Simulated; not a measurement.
# SiTe2 monolayer (2H): from the cell to its phonons, part 2 of 3

Aim: the vibrations of SiTe2 monolayer (2H), their spectra, and whether the structure is stable.

DFT PBEsol, scalar-relativistic, plane waves, PAW.

So far: The structure; Bringing the structure to rest.

## Step 2: Bringing the structure to rest (continued)

ELF in the ac plane at fractional y = 0.333, with atoms of Te within 0.2 Å of it. It is the smooth field of the valence electrons, not physical close to the nuclei.

Values, 24 rows by 14 columns, each cell a mean:
```
0.00 0.00 0.00 0.00 0.00 0.00 0.00 0.00 0.00 0.00 0.00 0.00 0.00 0.00
0.00 0.00 0.00 0.00 0.00 0.00 0.00 0.00 0.00 0.00 0.00 0.00 0.00 0.00
0.00 0.00 0.00 0.00 0.00 0.00 0.00 0.00 0.00 0.00 0.00 0.00 0.00 0.00
0.00 0.00 0.00 0.00 0.00 0.00 0.00 0.00 0.00 0.00 0.00 0.00 0.00 0.00
0.00 0.00 0.00 0.00 0.00 0.00 0.00 0.00 0.00 0.00 0.00 0.00 0.00 0.00
0.00 0.00 0.00 0.00 0.00 0.00 0.00 0.00 0.00 0.00 0.00 0.00 0.00 0.00
0.00 0.00 0.00 0.00 0.00 0.00 0.00 0.00 0.00 0.00 0.00 0.00 0.00 0.00
0.00 0.00 0.00 0.00 0.00 0.00 0.00 0.00 0.00 0.00 0.00 0.00 0.00 0.00
0.00 0.00 0.00 0.00 0.00 0.00 0.00 0.00 0.00 0.00 0.00 0.00 0.00 0.00
0.00 0.00 0.00 0.00 0.00 0.00 0.00 0.00 0.00 0.00 0.00 0.00 0.00 0.00
0.00 0.00 0.00 0.00 0.00 0.00 0.00 0.00 0.00 0.00 0.00 0.00 0.00 0.00
0.00 0.00 0.00 0.00 0.00 0.00 0.00 0.00 0.00 0.00 0.00 0.00 0.00 0.00
0.01 0.00 0.00 0.00 0.01 0.02 0.04 0.07 0.09 0.09 0.09 0.07 0.05 0.03
0.29 0.14 0.07 0.10 0.23 0.40 0.54 0.63 0.65 0.67 0.66 0.64 0.59 0.48
0.55 0.39 0.23 0.30 0.51 0.56 0.52 0.34 0.19 0.19 0.17 0.27 0.45 0.55
0.53 0.47 0.42 0.44 0.51 0.53 0.50 0.43 0.37 0.33 0.35 0.41 0.47 0.52
0.54 0.56 0.55 0.55 0.55 0.51 0.43 0.35 0.30 0.28 0.29 0.33 0.39 0.47
0.52 0.39 0.25 0.31 0.49 0.53 0.48 0.30 0.15 0.10 0.12 0.23 0.41 0.51
0.46 0.25 0.14 0.18 0.38 0.56 0.64 0.65 0.62 0.59 0.60 0.64 0.65 0.62
0.05 0.02 0.01 0.01 0.04 0.08 0.15 0.23 0.27 0.29 0.28 0.25 0.19 0.12
0.00 0.00 0.00 0.00 0.00 0.00 0.00 0.00 0.00 0.01 0.00 0.00 0.00 0.00
0.00 0.00 0.00 0.00 0.00 0.00 0.00 0.00 0.00 0.00 0.00 0.00 0.00 0.00
0.00 0.00 0.00 0.00 0.00 0.00 0.00 0.00 0.00 0.00 0.00 0.00 0.00 0.00
0.00 0.00 0.00 0.00 0.00 0.00 0.00 0.00 0.00 0.00 0.00 0.00 0.00 0.00
```
Columns run along a (3.5 Å), rows up along c (31.0 Å). Atoms in or near the plane, at fractional coordinates: Te at (0.67, 0.38), Te at (0.67, 0.26).

## Step 3: Relaxing to small forces for the phonons

Phonons need a cell at rest on their own settings, so the relaxation is repeated with tight tolerances on forces and stress on the k mesh and occupations of the first response run.

input.yaml reads:

```yaml
crystal:
  lattice:
    - [3.5008321839, 0.0, 0.0]
    - [-1.750416092, 3.0318096057, 0.0]
    - [0.0, 0.0, 31.0]
  atoms:
    - { symbol: Si, position: [0.3333333333, 0.6666666667, 0.3225806452] }
    - { symbol: Te, position: [0.6666666667, 0.3333333333, 0.3841251683] }
    - { symbol: Te, position: [0.6666666667, 0.3333333333, 0.261036122] }
  periodic: [true, true, false]
kpoints:
  mp_grid: { grid: [18, 18, 1] }
hamiltonian:
  xc: pbesol
scf:
  occupations: { method: methfessel_paxton, width: 0.2 }
output:
  forces: true
  stress: true
  eigenvalues: true
  write_density: true
  write_potential: true
  elf: true
  volumetric_format: npy
relax:
  adjacent_minimum: "off"
  f_tol: 0.001
  max_steps: 60
  cell: { stress_2d_tol: 0.002 }
```

On the command line:

```bash
$ dft run input.yaml --threads 4 --pin off --max-ram 14336MiB --backend cpu --events-out ev --progress --plain --runs-dir out
```

Numbers of over 12 decimals in the logs are rounded to 6 here.

Log:

```text
[...]
Crystal: 3 atoms, lattice volume = 329.030 Å³
Basis set: ecut = 420 eV, 6409 PW (Γ), exchange–correlation on 48×48×432 points (8 copies of the dense FFT grid, shifted against one another)
Bands: 22, of which v1, the nominal top of the filled ones, is band 18 counted from 1 (17 counted from 0)
Symmetry: 12 space group operations
[...]
° read free of the cell's end (the report's vacuum.weakly_bound_levels)
--- Relaxed structure (5 steps of the walk, 4 accepted, 1 SCFs on fresh bases) ---
[...]
cell:  # Å, volume = 330.6627 Å³
    - [3.509509, 2.8939016411620786e-11, 0]
    - [-1.754755, 3.039324, 0]
    - [0, 0, 31.0]
  atoms:
    - { symbol: Si, position: [0.333333, 0.666667, 0.322581] }
    - { symbol: Te, position: [0.666667, 0.333333, 0.383736] }
    - { symbol: Te, position: [0.666667, 0.333333, 0.261425] }
[key lines of the parts left out:]
SCF converged after 8 iterations
Free energy (F): -14423.718071 eV
Fermi energy:    -4.780324 eV
P = ½ c Tr σ = 0.0007 N/m
```

The job ended after 24 s (4 threads of Intel Xeon 6975P-C (Granite Rapids), shared host; peak memory 0.81 GiB; 94 s of CPU time).

The steps of the relaxation:

```tsv
step	energy less that of the first step (eV)	largest force component (eV/Å)	volume (Å³)
1	0.0000	0.0794	329.03
2	0.0011	0.1309	331.74
3	-0.0012	0.0011	330.49
4	-0.0011	0.0011	330.62
5	-0.0011	0.0001	330.66
6*	-0.0012	0.0001	330.66
```

Relaxation steps marked * repeat the geometry before them on a plane-wave basis chosen anew for their cell, so energy and pressure can jump there. Relaxation step 2 was tried and not accepted.

Forces are held to the 12 operations that the run works with; a distortion that breaks them can't arise in this run.

```tsv
cell as run	before	after	change
a (Å)	3.501	3.510	+0.2 %
b (Å)	3.501	3.510	+0.2 %
```

The atoms that moved most (Å, along periodic axes as changes of fractional coordinates times the final cell, across vacuum about the mean position):

```tsv
atom	dx	dy	dz	length
Te3	0.000	0.000	0.012	0.012
Te2	0.000	0.000	-0.012	0.012
```

Final coordinates:

```cif
data_structure
_symmetry_space_group_name_H-M 'P 1'
_symmetry_Int_Tables_number 1
_cell_length_a 3.5095
_cell_length_b 3.5095
_cell_length_c 31.0000
_cell_angle_alpha 90.000
_cell_angle_beta 90.000
_cell_angle_gamma 120.000
_cell_volume 330.66
loop_
_atom_site_label
_atom_site_type_symbol
_atom_site_fract_x
_atom_site_fract_y
_atom_site_fract_z
_atom_site_occupancy
Si1 Si 0.33333 0.66667 0.32258 1
Te2 Te 0.66667 0.33333 0.38374 1
Te3 Te 0.66667 0.33333 0.26142 1
```

Numbers from this step:

```
area per atom : 3.556 Å²
```

Valence density in the ac plane at fractional y = 0.333, with atoms of Te within 0.2 Å of it. It is the smooth field of the valence electrons, not physical close to the nuclei.

Ten steps, logarithmic in the rise over the least value, from '0' (0 e/Å³) to '9' (10 e/Å³), each cell a mean:
```
00000000000000
00000000000000
00000000000000
00000000000000
00000000000000
00000000000000
00000000000000
00000000000000
00000000000000
00000000000000
00000000000000
00000000000000
00000000000000
00000011222111
22112347999864
22222234566433
22222222222222
22122347999864
11001123555432
00000000000000
00000000000000
00000000000000
00000000000000
00000000000000
```
Columns run along a (3.5 Å), rows up along c (31.0 Å). Atoms in or near the plane, at fractional coordinates: Te at (0.67, 0.38), Te at (0.67, 0.26).

ELF in the ac plane at fractional y = 0.333, with atoms of Te within 0.2 Å of it. It is the smooth field of the valence electrons, not physical close to the nuclei.

Ten even steps from '_' (0.00) to '@' (0.67), each cell a mean:
```
____________________________
____________________________
____________________________
____________________________
____________________________
____________________________
____________________________
____________________________
____________________________
____________________________
____________________________
____________________________
________________........____
==::....--++%%@@@@@@@@@@%%##
%%++--==##%%##++::::::==**%%
####****##%%##**++==++**####
%%%%%%%%%%##**++========++##
##++--==##%%##==::....--**##
**--::::++%%@@@@@@@@@@@@@@@@
__________..::--======--::..
____________________________
____________________________
____________________________
____________________________
```
Columns run along a (3.5 Å), rows up along c (31.0 Å). Atoms in or near the plane, at fractional coordinates: Te at (0.67, 0.38), Te at (0.67, 0.26).

Electrostatic potential energy in the ac plane at fractional y = 0.333, with atoms of Te within 0.2 Å of it. With pseudopotentials it is smooth inside the atoms' cores, unlike the true potential.

Values in eV, 24 rows by 14 columns, each cell a mean:
```
  0   0   0   0   0   0   0   0   0   0   0   0   0   0
  0   0   0   0   0   0   0   0   0   0   0   0   0   0
  0   0   0   0   0   0   0   0   0   0   0   0   0   0
  0   0   0   0   0   0   0   0   0   0   0   0   0   0
  0   0   0   0   0   0   0   0   0   0   0   0   0   0
  0   0   0   0   0   0   0   0   0   0   0   0   0   0
  0   0   0   0   0   0   0   0   0   0   0   0   0   0
  0   0   0   0   0   0   0   0   0   0   0   0   0   0
  0   0   0   0   0   0   0   0   0   0   0   0   0   0
  0   0   0   0   0   0   0   0   0   0   0   0   0   0
  0   0   0   0   0   0   0   0   0   0   0   0   0   0
  0   0   0   0   0   0   0   0   0   0   0   0   0   0
  0   0   0   0   0   0   0   0   0   0   0   0   0   0
 -1  -1   0  -1  -1  -1  -2  -4  -5  -5  -5  -4  -3  -2
 -8  -4  -2  -3  -6 -13 -18 -10  -6  -4  -5  -8 -15 -17
 -6  -5  -5  -5  -6  -7 -10 -12 -10 -10 -10 -11 -11  -9
 -6  -7  -8  -8  -7  -6  -5  -6  -7  -7  -7  -7  -6  -5
 -8  -4  -3  -3  -6 -13 -19 -10  -5  -3  -4  -7 -16 -17
 -3  -2  -1  -1  -2  -4  -8 -10 -10  -9 -10 -10  -9  -6
  0   0   0   0   0   0   0   0   0   0   0   0   0   0
  0   0   0   0   0   0   0   0   0   0   0   0   0   0
  0   0   0   0   0   0   0   0   0   0   0   0   0   0
  0   0   0   0   0   0   0   0   0   0   0   0   0   0
  0   0   0   0   0   0   0   0   0   0   0   0   0   0
```
Columns run along a (3.5 Å; values clipped at the 3rd and 97th percentile), rows up along c (31.0 Å). Atoms in or near the plane, at fractional coordinates: Te at (0.67, 0.38), Te at (0.67, 0.26).

The largest force component left is 0.076 meV/Å, within the tolerances set.

## Step 4: Zone-centre response

The zone centre comes first: it holds the modes that light can see, as far as symmetry allows. No field response is asked, since the mesh shows no gap.

input.yaml, the sections that differ from step 3:

```yaml
crystal:
  lattice:
    - [3.5095094193, 0.0, 0.0]
    - [-1.7547547097, 3.0393243119, 0.0]
    - [0.0, 0.0, 31.0]
  atoms:
    - { symbol: Si, position: [0.3333333333, 0.6666666667, 0.3225806452] }
    - { symbol: Te, position: [0.6666666667, 0.3333333333, 0.3837362974] }
    - { symbol: Te, position: [0.6666666667, 0.3333333333, 0.261424993] }
  periodic: [true, true, false]
output:
  eigenvalues: true
phonons:
  method: dfpt
# kpoints, hamiltonian, scf: as in step 3
# relax: removed
```

Log:

```text
Warning: crystal.symmetry: narrowed to the stabiliser of the run's FFT grids — unitary ops 12 → 6. A phonons.method: dfpt run fills in the rows of the dynamical matrix that it does not solve by its symmetry operations, which is exact only for operations that map its FFT grids onto themselves: filled in by any other, the frequencies could depend on the order in which like atoms are typed, or, by more than the grids' own error, on where the crystal sits among the grids' points. Excluded: 6 operations. The run can therefore solve more perturbations, solve them on more k-points, or both, and cost more. [rest of the remark cut]
[...]
Crystal: 3 atoms, lattice volume = 330.663 Å³
Basis set: ecut = 420 eV, 6421 PW (Γ), exchange–correlation on 48×48×432 points (8 copies of the dense FFT grid, shifted against one another)
Bands: 22, of which v1, the nominal top of the filled ones, is band 18 counted from 1 (17 counted from 0)
Symmetry: 12 space group operations
k-points: 91 of 324 (irreducible under 2 space group operations, time reversal used)
[...]
SCF iter   1: F=—  HF=-14423.717312 eV  |F-HF|=—  |Δ(HF+E_count)|=         —  Δρ=1.36e-3  dr2=5.02e-3  ethr=1.77e-3  ⟨swp⟩=13.1  Hψ=14926  notcnv=0
[...]
SCF iter   9: F=-14423.718071 eV  HF=-14423.718071 eV  |F-HF|=4.55e-11  |Δ(HF+E_count)|=   1.25e-9  S|Δr|=    0.00e0  Δρ=1.39e-8  dr2=7.60e-13  ethr=1.00e-12  ⟨swp⟩=15.7  Hψ=16234  notcnv=0
SCF 1 converged in 9 iterations: F = -14423.718071 eV  dr2 = 7.60e-13
[...]
DFPT response loops at Γ: preconditioner auto → none (partly filled bands, converged f_vac=0.736); β = 0.50; Broyden in place of MSR1
SCF converged after 9 iterations
[...]
Free energy (F): -14423.718071 eV
[...]
Internal energy: -14423.721075 eV  (E = F + TS)
E sigma→0 (E₀):  -14423.718822 eV
Entropy (-TS):   0.003004 eV (1.001 meV/atom)
Fermi energy:    -4.780324 eV
[...]
--- Band table (eV; the first three rows and the last of 91) ---
  k-point 0: bands = [... 14 lower, -4.0920, -4.0920, -3.5165, -2.8954, -2.8954, -1.0657, -1.0657, -0.7239]
  k-point 1: bands = [... 14 lower, -4.6978, -4.2238, -3.3043, -3.2639, -2.9844, -1.2319 (-1.2319°), -0.9443, -0.6322]
  k-point 2: bands = [... 14 lower, -5.7313, -4.5479, -4.2252, -3.2221, -3.0869, -1.6343 (-1.6343°), -0.6763, -0.4516]
  k-point 90: bands = [... 14 lower, -8.9719, -8.6435, -7.1125, -5.7308, -4.9712, -2.9788, -0.8826, -0.2237]
  ° read free of the cell's end (the report's vacuum.weakly_bound_levels)
--- Phonons (Γ-DFPT): 6 representative perturbations + reference, on 91 of 324 k-points (Σ response iterations 22) ---
  ASR residual: 2.831e-5 → 0.000e0 eV/Å²; symmetrization residual: 5.540e-6 eV/Å²
  The last average, over the group as it would stand without the narrowing to the FFT grids, took up to 5.486e-7 eV/Å² of the zone centre's force constants
  ASR residual per site (eV/Å²): 1.30e-5 2.70e-5 2.83e-5
  Γ frequencies (cm⁻¹): 0.00 0.00 0.00 61.97 61.97 131.87 174.39 174.39 193.59
  non-analytic LO–TO correction: not included (Born effective charges unavailable; polar crystals: no LO–TO splitting at Γ)
```

Wall time 64 s (4 threads); peak memory 2.4 GiB.

The column dr2 measures how far the density is from self-consistency, as an energy; F and HF (Harris–Foulkes) agree once it is small.

Numbers from this step:

```yaml
sum_rule_residual_before_enforcement: 2.83e-5 eV/Å²
point_group: -6m2
highest_optical_mode_at_the_zone_centre_no_lo_to_term: 193.6 cm⁻¹
lowest_optical_zone_centre_mode: 61.97 cm⁻¹
```

Patterns of degenerate modes are one choice out of their space. Modes at Γ, with each element's share of the kinetic energy:

```tsv
mode	frequency (cm⁻¹)	symmetry	Si %	Te %
1	0.0	acoustic	10	90
2	0.0	acoustic	10	90
3	0.0	acoustic	10	90
4	62.0	E''	0	100
5	62.0	E''	0	100
6	131.9	A1'	0	100
7	174.4	E'	90	10
8	174.4	E'	90	10
9	193.6	A2''	90	10
```

Displacements in mode 4 (62.0 cm⁻¹), the largest set to 1:
```
Si1  0.00  0.00  0.00
Te2  1.00  0.39  0.00
Te3 -1.00 -0.39  0.00
```

Displacements in mode 8 (174.4 cm⁻¹), the largest set to 1:
```
Si1  0.00  1.00  0.00
Te2  0.00 -0.11  0.00
Te3  0.00 -0.11  0.00
```

Before it was imposed, the acoustic sum rule was missed by 2.8e-5 eV/Å². Small misses are needed for a sound result but don't prove that mesh and cutoff are converged. The lowest optical mode is real, 62.0 cm⁻¹.

(Continued in part 3 of 3.)

[Logs are printed without paths, hosts, clocks, repeated set-up lines and the standing remarks that a program may print on its own settings, such as how far it seeks lower states.]

[Hosts, paths, dates, database ids (printed as entryN), source tags and the programs' standing remarks are cut or masked in the printed files.]
